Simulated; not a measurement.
## Ag(110): dipole of the cell against applied field, fitted and tested on a withheld row

System: Ag(110), 6 Ag in the cell. Cell as run: a = 4.090, b = 2.892, c = 25.230 Å, angles 90.0, 90.0, 90.0°, 6 atoms. From the study “How Ag(110) screens a field”.

Method: plane-wave DFT, r2SCAN, built-in PAW; screening of a field by a metal slab. The program's warnings: vacuum below Fermi and xc potential rough in thin density. The atoms are held at bulk positions with the tabulated experimental lattice constant.

Results; the value marked ? is withheld:

```csv
applied field (V/Å),dipole of the cell (e·Å)
-0.2,-0.1335
-0.1,-0.0667
-0.05,-0.0334
0,0.0000
0.05,0.0334
0.1,0.0667
0.2,?
0.4,0.2674
```

Q: What dipole of the cell should the row at applied field = 0.2 V/Å hold? Fit a suitable law to the other rows.

**Law.** In a weak field the induced dipole is proportional to the field, so the points should lie on a straight line whose intercept is the permanent dipole. In symbols, p = c0 + c1 F, with dipole of the cell in e·Å.

**Fit.** Least squares on 7 rows: the means are 0.0285714 for F and 0.0191286 for the value; the sums about the means are Sxx = 0.219286 and Sxy = 0.146514. So c1 = Sxy/Sxx = 0.668143 and c0 = 0.0191286 − c1 × 0.0285714 = 3.8762e-5.

```csv
applied field (V/Å),computed,fit,computed − fit
-0.2,-0.1335,-0.13359,0.00009
-0.1,-0.0667,-0.06678,0.00008
-0.05,-0.0334,-0.03337,-0.00003
0,0.0000,0.00004,-0.00004
0.05,0.0334,0.03345,-0.00005
0.1,0.0667,0.06685,-0.00015
0.4,0.2674,0.26730,0.00010
```

The slope, 0.668 e Å²/V, is the response of the cell; times 14.40 eV Å it is a polarisability volume α of 9.62 Å³. Over the cell's area of 11.83 Å², 4πα/A = 10.2 Å, which in a slab model is d (1 − 1/ε).

**Prediction.** At applied field = 0.2 V/Å the law predicts 0.13367 e·Å. The computed value is 0.1335 e·Å, 0.00017 below the prediction (0.1 % of it). The row lies between fitted rows, so this is an interpolation. The miss is 1.9 times the rms residual of the fit, 0.00009.

Measured cost of this study's runs, whether or not they are used above (SCF, r2SCAN, Ag, 6 atoms, k-mesh 12×18×1, cutoff 500 eV): 8 runs, 1.9 to 2.4 min each, on 4 threads of Arm Neoverse V1, shared host.

[Logs are printed without paths, hosts, clocks, repeated set-up lines and the standing remarks that a program may print on its own settings, such as how far it seeks lower states.]

[Hosts, paths, dates, database ids (printed as entryN), source tags and the programs' standing remarks are cut or masked in the printed files.]

[Maps of the electrostatic potential energy from the program leave out the sawtooth potential of an applied field or a dipole correction, so their vacuum need not be flat; planar profiles and work functions include it.]
